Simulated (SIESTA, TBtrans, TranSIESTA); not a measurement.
# Green-function transport: Co chain with one bond drawn out by 0.3 Å, first of a series, part 2 of 4

Aim: the trend of the conductance over a series that starts from Co chain with one bond drawn out by 0.3 Å. The current runs along the third cell vector; the first and last atoms are layers of the leads.

SIESTA 5.4.2, TranSIESTA 5.4.2 and TBtrans 5.4.2; PBEsol, numerical atomic orbitals (DZP), PseudoDojo norm-conserving files converted to PSML; Green functions with half-infinite leads (the session's first sound run).

So far. Step 2 (Bulk run of the lead): SIESTA lists orbital radii in bohr. The longest on the lead's atoms, 6.36 bohr, is 3.36 Å, so two such orbitals overlap up to 6.73 Å; the nearest atoms of layers two apart are 10.75 Å apart. The projectors of the pseudopotentials let the Hamiltonian reach a little farther than the overlap. Step 3 (The junction at zero bias, case stretch 0.3 Å): The open region is not held to a fixed charge; it ends 0.0020 electron under neutrality, which is small.

## (4) Transmission at zero bias, case stretch 0.3 Å

This step: PBEsol, numerical atomic orbitals (DZP), PseudoDojo norm-conserving files converted to PSML; open system by non-equilibrium Green functions (TBtrans 5.4.2).

With the Hamiltonian fixed, the transmission follows on an energy grid along the real axis; no further self-consistency is needed.

Contents of TBT.fdf:

```
TS.Voltage 0 eV
%block TBT.k
  1 0 0 0.0
  0 1 0 0.0
  0 0 1 0.0
%endblock TBT.k
%block TBT.Contour.line
  from -2.0125 eV to 2.0125 eV
  delta 0.025 eV
  method mid-rule
%endblock TBT.Contour.line
TBT.T.Bulk true
TBT.DOS.Gf true
TBT.T.Eig 3
TBT.Elecs.Eta 0.0001 eV
TBT.DOS.A true
TBT.Current.Orb true
%include DEV.fdf
```

Run with:

```sh
$ OMP_NUM_THREADS=1 mpirun -n 4 tbtrans TBT.fdf > s0.tbt0.out
```

The program printed:

```text
[set-up: chosen lines alone; mixer, timer, moment and ruler lines and repeats of a warning are left out throughout]
                           *  WELCOME TO TBtrans  *
reinit: Reading from file TBT.fdf
reinit: System Label: DEV
tbt: Number of transport k-points = 1
tbt: Electronic temperature (reference)             =  300.0000 K
tbt: No applied bias
tbt:           >> Electrodes <<
tbt: >> Left
tbt:   Chemical shift                               =    0.000000 eV
tbt:   Electronic temperature                       =  300.000000 K
tbt:   Electrode self-energy imaginary Eta          =  0.1000E-03 eV
tbt: >> Right
tbt:   Chemical shift                               =    0.000000 eV
tbt:   Electronic temperature                       =  300.000000 K
tbt:   Electrode self-energy imaginary Eta          =  0.1000E-03 eV
ts:              >> TBtrans contour <<
 Left principal cell is perfect!
 Right principal cell is perfect!
Region (4): [A]-device
  [ 5 -- 8 ]
  [ 1 -- 4 ]
  [ 5 -- 6 ]
  [ 9 -- 12 ]
  [ 7 -- 8 ]
Region (3): [TRI] device region
tbt: [memory] sum of electrode and sparse: 0.979 MB
tbt: Estimated file size of DEV.TBT_UP.nc: 2.949 MB
[...]
Currents (ensure entire Fermi function window):
Left -> Right, V [V] / I [A]:  0.00000     V /  0.00000     A
Left -> Right, V [V] / P [W]:  0.00000     V /  0.00000     W
[...]
tbt: Estimated file size of DEV.TBT_DN.nc: 2.949 MB
[...]
Currents (ensure entire Fermi function window):
Left -> Right, V [V] / I [A]:  0.00000     V /  0.00000     A
Left -> Right, V [V] / P [W]:  0.00000     V /  0.00000     W
```

It took 4.3 s on 4 MPI ranks of Arm Neoverse V2, shared host; peak memory 0.18 GiB.

Numbers from this step:

```yaml
transmission_of_spin_up: 0.9999
transmission_of_spin_down: 4.178
open_channels_spin_up: 0.9998
open_channels_spin_down: 5.992
conductance: 2.571 G₀
thermopower: -0.1329 μV/K
```

Each spin. Transmission against energy, zero at the Fermi level:

```
energy (eV)     up   down
     -2.000   3.27  0.956
     -1.800   3.34  0.965
     -1.600   3.31  0.983
     -1.400   3.15   1.18
     -1.200   2.80   1.71
     -1.000   2.11   2.09
     -0.800  0.999   2.52
     -0.600  0.999   2.66
     -0.400  0.999   2.87
     -0.200  1.000   3.05
      0.000  1.000   4.18
      0.200  1.000   3.84
      0.400  1.000   3.34
      0.600  1.000   3.35
      0.800  0.999   3.28
      1.000  0.998   3.04
      1.200  0.997   2.34
      1.400  0.995  0.998
      1.600  0.993  0.996
      1.800   2.83  0.993
      2.000   2.90   2.45
```

Mulliken DOS an atom, spin up over height of the atomic layer and energy from the Fermi level.

Ten even steps from '_' (0.08 states/eV) to '@' (1.65 states/eV), each cell a mean:
```
--------
==++++==
________
________
________
________
________
________
________
________
________
________
________
________
________
........
@@****@@
@@####@@
########
++####++
==####==
--####--
```
Columns: height of the atomic layer (Å) from 9.68 to 16.4 (not evenly spaced); rows upwards: energy from the Fermi level (eV) from -2 to 2.

Mulliken DOS an atom, spin down over height of the atomic layer and energy from the Fermi level.

Values in states/eV, 22 rows by 4 columns, each cell a mean:
```
0.26 0.33 0.33 0.26
0.08 0.09 0.09 0.08
0.07 0.09 0.09 0.07
0.08 0.10 0.10 0.08
0.88 0.66 0.66 0.88
1.43 0.96 0.96 1.43
1.25 0.99 0.99 1.25
1.04 0.99 0.99 1.04
0.89 1.00 1.00 0.89
5.44 3.46 3.46 5.44
1.92 5.14 5.14 1.92
5.11 5.30 5.30 5.11
1.16 1.47 1.47 1.16
0.50 1.23 1.23 0.50
0.59 1.30 1.30 0.59
0.81 1.37 1.37 0.81
1.17 1.43 1.43 1.17
1.77 1.46 1.46 1.77
2.28 1.27 1.27 2.28
2.38 0.82 0.82 2.38
0.14 0.13 0.13 0.14
0.09 0.13 0.13 0.09
```
Columns: height of the atomic layer (Å) from 9.68 to 16.4 (not evenly spaced); rows upwards: energy from the Fermi level (eV) from -2 to 2.

Each spin. Open channels of the lead against energy, zero at the Fermi level:

```
energy (eV)     up   down
     -2.000   4.00  1.000
     -1.900   4.00  1.000
     -1.800   4.00  1.000
     -1.700   4.00  1.000
     -1.600   4.00   2.99
     -1.500   4.00   3.00
     -1.400   4.00   3.99
     -1.300   4.00   4.00
     -1.200   4.00   4.00
     -1.100   4.00   4.00
     -1.000   4.00   4.00
     -0.900   3.00   4.00
     -0.800  1.000   4.00
     -0.700  1.000   4.00
     -0.600  1.000   4.00
     -0.500  1.000   4.00
     -0.400  1.000   4.00
     -0.300  1.000   4.00
     -0.200  1.000   4.00
     -0.100  1.000   5.99
      0.000  1.000   5.99
      0.100  1.000   5.99
      0.200  1.000   5.99
      0.300  1.000   5.99
      0.400  1.000   4.00
      0.500  1.000   4.00
      0.600  1.000   4.00
      0.700  1.000   4.00
      0.800  1.000   4.00
      0.900  1.000   4.00
      1.000  1.000   4.00
      1.100  1.000   4.00
      1.200  1.000   3.00
      1.300  1.000  1.000
      1.400  1.000  1.000
      1.500  1.000  1.000
      1.600  1.000  1.000
      1.700   3.00  1.000
      1.800   3.00  1.000
      1.900   3.00  1.000
      2.000   3.00   3.00
```

The density of states has structure finer than the step of the table below, so its rows give means over 0.2 eV, whole bins alone (the curve runs from -2 to 2 eV). Peaks (eV: height): up -1.10: 5.80, 1.68: 5.27; down -1.38: 7.69, -0.15: 25.6, 0.30: 24.8.

Each spin; device region. The density of states by energy, zero at the Fermi level; means over each step; values in states/eV:

```
energy (eV)     up   down
       -1.8   4.16  0.423
       -1.6   4.48   5.13
       -1.4   5.01   6.98
       -1.2   5.61   6.52
       -1.0   5.20   5.14
       -0.8   1.08   4.24
       -0.6  0.417   3.69
       -0.4  0.392   3.41
       -0.2  0.374   12.4
        0.0  0.361   15.9
        0.2  0.350   18.7
        0.4  0.343   7.03
        0.6  0.337   3.99
        0.8  0.333   4.40
        1.0  0.331   4.76
        1.2  0.329   3.03
        1.4  0.330  0.332
        1.6   1.20  0.333
        1.8   3.14  0.337
```

Table of eigenchannel transmission by energy, zero at the Fermi level:

```
energy (eV)  channel 1 up  channel 2 up  channel 3 up  channel 1 down  channel 2 down  channel 3 down
     -2.000         0.998         0.806         0.806           0.956         5.1e-12         5.1e-12
     -1.800         0.998         0.826         0.826           0.965         1.1e-10         1.1e-10
     -1.600         0.998         0.814         0.814           0.974         0.00464         0.00464
     -1.400         0.998         0.769         0.769           0.989          0.0767          0.0571
     -1.200         0.999         0.672         0.672           0.988           0.310           0.204
     -1.000         0.999         0.466         0.466           0.990           0.393           0.353
     -0.800         0.999        5.7e-8        5.7e-8           0.991           0.538           0.538
     -0.600         0.999       5.4e-10       5.4e-10           0.993           0.575           0.575
     -0.400         0.999       8.4e-11       8.4e-11           0.995           0.650           0.650
     -0.200         1.000       2.8e-11       2.8e-11           0.996           0.706           0.706
      0.000         1.000       1.4e-11       1.4e-11           0.997           0.749           0.749
      0.200         1.000       9.9e-12       9.9e-12           0.998           0.781           0.781
      0.400         1.000       9.2e-12       9.2e-12           0.999           0.805           0.805
      0.600         1.000       1.1e-11       1.1e-11           1.000           0.821           0.821
      0.800         0.999       1.8e-11       1.8e-11           1.000           0.827           0.827
      1.000         0.998       3.9e-11       3.9e-11           1.000           0.813           0.813
      1.200         0.997       1.3e-10       1.3e-10           0.999           0.672           0.672
      1.400         0.995       9.6e-10       9.6e-10           0.998          2.5e-8          2.5e-8
      1.600         0.993        7.8e-8        7.8e-8           0.996          6.5e-9          6.5e-9
      1.800         0.990         0.922         0.922           0.993          1.4e-8          1.4e-8
      2.000         0.985         0.958         0.958           0.989           0.730           0.730
```

The conductance is 2.57 G0. The largest eigenchannels at the Fermi level pass 1.00, 1.00, 0.75 and 0.75; of T(E_F) = 5.18, 1.7 runs in channels that were not listed. By hand: With G0 = 2e²/h = 77.48 µS, G = 2.57 × 77.48 µS = 199 µS, a resistance of 5.02 kΩ.

## (5) The junction at zero bias, case stretch 0.7 Å

This step: PBEsol, numerical atomic orbitals (DZP), PseudoDojo norm-conserving files converted to PSML; open system by non-equilibrium Green functions (TranSIESTA 5.4.2).

Changed here: stretch 0.7 Å.

Contents of DEV.fdf:

```
SystemLabel DEV
NumberOfAtoms 12
NumberOfSpecies 1
%block ChemicalSpeciesLabel
  1 27 Co
%endblock ChemicalSpeciesLabel
LatticeConstant 1.0 Ang
%block LatticeVectors
  9.000000 0.000000 0.000000
  0.000000 9.000000 0.000000
  0.000000 0.000000 26.500000
%endblock LatticeVectors
AtomicCoordinatesFormat Ang
%block AtomicCoordinatesAndAtomicSpecies
  4.500000 4.500000 1.075000 1
  4.500000 4.500000 3.225000 1
  4.500000 4.500000 5.375000 1
  4.500000 4.500000 7.525000 1
  4.500000 4.500000 9.675000 1
  4.500000 4.500000 11.825000 1
  4.500000 4.500000 14.675000 1
  4.500000 4.500000 16.825000 1
  4.500000 4.500000 18.975000 1
  4.500000 4.500000 21.125000 1
  4.500000 4.500000 23.275000 1
  4.500000 4.500000 25.425000 1
%endblock AtomicCoordinatesAndAtomicSpecies
%block DM.InitSpin
  1 2.00
  2 2.00
  3 2.00
  4 2.00
  5 2.00
  6 2.00
  7 2.00
  8 2.00
  9 2.00
  10 2.00
  11 2.00
  12 2.00
%endblock DM.InitSpin
XC.Functional GGA
XC.Authors PBEsol
PAO.BasisSize DZP
PAO.EnergyShift 0.01 Ry
PAO.SplitNorm 0.15
Mesh.Cutoff 300 Ry
ElectronicTemperature 300 K
Spin polarized
MaxSCFIterations 200
SCF.MustConverge true
SCF.DM.Tolerance 0.002
SCF.H.Tolerance 0.03 eV
TS.SCF.DM.Tolerance 0.0001
TS.SCF.H.Tolerance 2.205e-04 Ry
SCF.Mixer.Method Pulay
SCF.Mixer.Weight 0.05
SCF.Mixer.History 10
WriteMullikenPop 1
%block kgrid.MonkhorstPack
  1 0 0 0.0
  0 1 0 0.0
  0 0 6 0.0
%endblock kgrid.MonkhorstPack
%block TS.Elecs
  Left
  Right
%endblock TS.Elecs
%block TS.Elec.Left
  HS ELEC.TSHS
  DM-init bulk
  chemical-potential Left
  semi-inf-direction -A3
  electrode-position 1
  bulk true
  Eta 0.0001 eV
  Out-of-core true
  tbt.Out-of-core false
%endblock TS.Elec.Left
%block TS.Elec.Right
  HS ELEC.TSHS
  DM-init bulk
  chemical-potential Right
  semi-inf-direction +A3
  electrode-position end -1
  bulk true
  Eta 0.0001 eV
  Out-of-core true
  tbt.Out-of-core false
%endblock TS.Elec.Right
%block TS.ChemPots
  Left
  Right
%endblock TS.ChemPots
%block TS.ChemPot.Left
  mu V/2
  contour.eq
    begin
      C-Left
      T-Left
    end
%endblock TS.ChemPot.Left
%block TS.Contour.C-Left
  part circle
  from -120.0 eV + V/2 to -10 kT + V/2
  points 40
  method g-legendre
%endblock TS.Contour.C-Left
%block TS.Contour.T-Left
  part tail
  from prev to inf
  points 10
  method g-fermi
%endblock TS.Contour.T-Left
%block TS.ChemPot.Right
  mu -V/2
  contour.eq
    begin
      C-Right
      T-Right
    end
%endblock TS.ChemPot.Right
%block TS.Contour.C-Right
  part circle
  from -120.0 eV - V/2 to -10 kT - V/2
  points 40
  method g-legendre
%endblock TS.Contour.C-Right
%block TS.Contour.T-Right
  part tail
  from prev to inf
  points 10
  method g-fermi
%endblock TS.Contour.T-Right
TS.Elecs.Neglect.Principal true
TS.Contours.Eq.Pole 2.5 eV
%block TS.Contours.nEq
  neq
%endblock TS.Contours.nEq
%block TS.Contour.nEq.neq
  part line
  from -|V|/2 - 5 kT to |V|/2 + 5 kT
  delta 0.02 eV
  method mid-rule
%endblock TS.Contour.nEq.neq
SaveElectrostaticPotential true
DM.UseSaveDM true
SolutionMethod transiesta
TS.Voltage 0 eV
TS.SCF.dQ.Converge false
TS.Contours.nEq.Eta 0.005 eV
```

Run with:

```sh
$ OMP_NUM_THREADS=1 mpirun -n 4 siesta DEV.fdf > s1.scf0.out
```

The program printed:

```text
[...]
initatomlists: Number of atoms, orbitals, and projectors:     12   228   216
siesta: k-grid: Number of k-points = 4
ts: Voltage                                         =    0.0000 Volts
Attempting to read DM, EDM from TSDE file... Failed...
Attempting to read DM from file... Failed...
InitMesh: MESH = 96 x 96 x 288 = 2654208
[...]
iscf     Eharris(eV)        E_KS(eV)     FreeEng(eV)     dDmax    Ef(eV) dHmax(eV)
[...]
ts-scf:   22   -60526.938194   -60526.936279   -60526.936279  0.000320 -3.382012  0.002123
[...]
ts-q:    67.409    67.393     0.599    67.393     0.599  0.267E-03  0.277E+02
ts-scf:   25   -60526.936715   -60526.936780   -60526.936780  0.000027 -3.382012  0.000898
[...]
SCF Convergence by DM+H criterion
max |DM_out - DM_in|         :     0.0000267847
max |H_out - H_in|      (eV) :     0.0008980202
     Q(TS) - Q(dev)          :     0.0002671625
SCF cycle converged after 25 iterations
Total charge                  [Q]  :    115.86572     88.13454    204.00027
Excess charge                [dQ]  :  2.67163E-04
siesta:         Total =  -49829.870895
siesta:         Fermi =      -3.382012
dhscf: Vacuum level (max, mean) =   -0.012795   -0.039181 eV
Job completed
```

Wall time 47 s (4 MPI ranks); peak memory 1.1 GiB.

Mulliken moment by atom:

```
atom  Mulliken moment (μB)
 Co1                  2.28
 Co2                  2.28
 Co3                  2.28
 Co4                  2.30
 Co5                  2.27
 Co6                  2.44
 Co7                  2.44
 Co8                  2.27
 Co9                  2.30
Co10                  2.28
Co11                  2.28
Co12                  2.28
```

The open region is not held to a fixed charge; it ends 2.7e-4 electron over neutrality, which is small.

## (6) Transmission at zero bias, case stretch 0.7 Å

This step: PBEsol, numerical atomic orbitals (DZP), PseudoDojo norm-conserving files converted to PSML; open system by non-equilibrium Green functions (TBtrans 5.4.2).

TBT.fdf is that of step 4.

Run with:

```sh
$ OMP_NUM_THREADS=1 mpirun -n 4 tbtrans TBT.fdf > s1.tbt0.out
```

The program printed:

```text
[set-up: chosen lines alone; mixer, timer, moment and ruler lines and repeats of a warning are left out throughout]
                           *  WELCOME TO TBtrans  *
reinit: Reading from file TBT.fdf
reinit: System Label: DEV
tbt: Number of transport k-points = 1
tbt: Electronic temperature (reference)             =  300.0000 K
tbt: No applied bias
tbt:           >> Electrodes <<
tbt: >> Left
tbt:   Chemical shift                               =    0.000000 eV
tbt:   Electronic temperature                       =  300.000000 K
[...]
Left principal cell is perfect!
 Right principal cell is perfect!
Region (4): [A]-device
  [ 5 -- 8 ]
  [ 1 -- 4 ]
  [ 5 -- 6 ]
  [ 9 -- 12 ]
  [ 7 -- 8 ]
Region (3): [TRI] device region
tbt: [memory] sum of electrode and sparse: 987.508 kB
tbt: Estimated file size of DEV.TBT_UP.nc: 2.771 MB
[...]
Currents (ensure entire Fermi function window):
Left -> Right, V [V] / I [A]:  0.00000     V /  0.00000     A
Left -> Right, V [V] / P [W]:  0.00000     V /  0.00000     W
[...]
tbt: Estimated file size of DEV.TBT_DN.nc: 2.771 MB
[...]
Currents (ensure entire Fermi function window):
Left -> Right, V [V] / I [A]:  0.00000     V /  0.00000     A
Left -> Right, V [V] / P [W]:  0.00000     V /  0.00000     W
```

The job ended after 4.4 s (4 MPI ranks; peak memory 0.19 GiB).

Each spin. The transmission by energy, zero at the Fermi level:

```
energy (eV)     up   down
     -2.000   1.62  0.721
     -1.900   1.67  0.744
     -1.800   1.68  0.766
     -1.700   1.67  0.787
     -1.600   1.63  0.858
     -1.500   1.57  0.864
     -1.400   1.49  0.900
     -1.300   1.40  0.900
     -1.200   1.31  0.908
     -1.100   1.22  0.924
     -1.000   1.13  0.947
     -0.900   1.03  0.977
     -0.800  0.976   1.03
     -0.700  0.978   1.06
     -0.600  0.980   1.10
     -0.500  0.982   1.16
     -0.400  0.984   1.22
     -0.300  0.986   1.29
     -0.200  0.988   1.36
     -0.100  0.990   1.51
      0.000  0.991   1.59
      0.100  0.993   1.65
      0.200  0.994   1.70
      0.300  0.996   1.74
      0.400  0.997   1.79
      0.500  0.998   1.84
      0.600  0.999   1.87
      0.700  0.999   1.89
      0.750  1.000   1.89
      0.800  1.000   1.89
      0.900  1.000   1.87
      1.000  1.000   1.83
      1.100  0.999   1.73
      1.200  0.998   1.51
      1.300  0.997  0.999
      1.400  0.995  0.998
      1.500  0.993  0.996
      1.600  0.990  0.993
      1.700   1.50  0.990
      1.800   1.99  0.985
      1.900   2.19  0.979
      2.000   2.30   1.34
```

The conductance is 1.29 G0, 0.50 times that of the case stretch 0.3 Å. The largest eigenchannels at the Fermi level pass 0.99, 0.97, 0.19 and 0.19; of T(E_F) = 2.58, 0.25 runs in channels that were not listed.

## (7) The junction at zero bias, case stretch 1.2 Å

This step: PBEsol, numerical atomic orbitals (DZP), PseudoDojo norm-conserving files converted to PSML; open system by non-equilibrium Green functions (TranSIESTA 5.4.2).

Changed here: stretch 1.2 Å.

DEV.fdf, as its differences from that of step 5:

```diff
@@ -10,3 +10,3 @@
   0.000000 9.000000 0.000000
-  0.000000 0.000000 26.500000
+  0.000000 0.000000 27.000000
 %endblock LatticeVectors
@@ -20,8 +20,8 @@
   4.500000 4.500000 11.825000 1
-  4.500000 4.500000 14.675000 1
-  4.500000 4.500000 16.825000 1
-  4.500000 4.500000 18.975000 1
-  4.500000 4.500000 21.125000 1
-  4.500000 4.500000 23.275000 1
-  4.500000 4.500000 25.425000 1
+  4.500000 4.500000 15.175000 1
+  4.500000 4.500000 17.325000 1
+  4.500000 4.500000 19.475000 1
+  4.500000 4.500000 21.625000 1
+  4.500000 4.500000 23.775000 1
+  4.500000 4.500000 25.925000 1
 %endblock AtomicCoordinatesAndAtomicSpecies
```

Run with:

```sh
$ OMP_NUM_THREADS=1 mpirun -n 4 siesta DEV.fdf > s2.scf0.out
```

The program printed:

```text
[...]
initatomlists: Number of atoms, orbitals, and projectors:     12   228   216
siesta: k-grid: Number of k-points = 4
ts: Voltage                                         =    0.0000 Volts
Attempting to read DM, EDM from TSDE file... Failed...
Attempting to read DM from file... Failed...
InitMesh: MESH = 96 x 96 x 288 = 2654208
[...]
iscf     Eharris(eV)        E_KS(eV)     FreeEng(eV)     dDmax    Ef(eV) dHmax(eV)
[...]
ts-scf:   30   -60526.026142   -60526.026112   -60526.026112  0.000356 -3.390030  0.001218
[...]
ts-q:    67.418    67.393     0.592    67.393     0.592 -0.507E-02  0.278E+02
ts-scf:   33   -60526.026519   -60526.026486   -60526.026486  0.000013 -3.390030  0.000827
[...]
SCF Convergence by DM+H criterion
max |DM_out - DM_in|         :     0.0000134213
max |H_out - H_in|      (eV) :     0.0008268666
     Q(TS) - Q(dev)          :    -0.0050749785
SCF cycle converged after 33 iterations
Total charge                  [Q]  :    115.92121     88.07371    203.99493
Excess charge                [dQ]  : -5.07498E-03
siesta:         Total =  -49828.960601
siesta:         Fermi =      -3.390030
dhscf: Vacuum level (max, mean) =   -0.013742   -0.064183 eV
Job completed
```

Elapsed: 46 s, on 4 MPI ranks; peak memory 1.1 GiB.

Mulliken moment by atom:

```
atom  Mulliken moment (μB)
 Co1                  2.28
 Co2                  2.28
 Co3                  2.28
 Co4                  2.31
 Co5                  2.28
 Co6                  2.49
 Co7                  2.49
 Co8                  2.28
 Co9                  2.31
Co10                  2.28
Co11                  2.28
Co12                  2.28
```

The open region is not held to a fixed charge; it ends 0.0051 electron under neutrality, which is small. The largest force on an atom between the electrode layers and over 3 Å from them is 1.2 eV/Å, so this geometry lies well off its minimum at this level.

(Continued in part 3 of 4.)

[Logs are printed without paths, hosts, clocks, repeated set-up lines and the standing remarks that a program may print on its own settings, such as how far it seeks lower states.]

[Hosts, paths, dates, database ids (printed as entryN), source tags and the programs' standing remarks are cut or masked in the printed files.]

[The hand estimate by Mott's formula is printed only where it lies within 25 % of the full integral.]
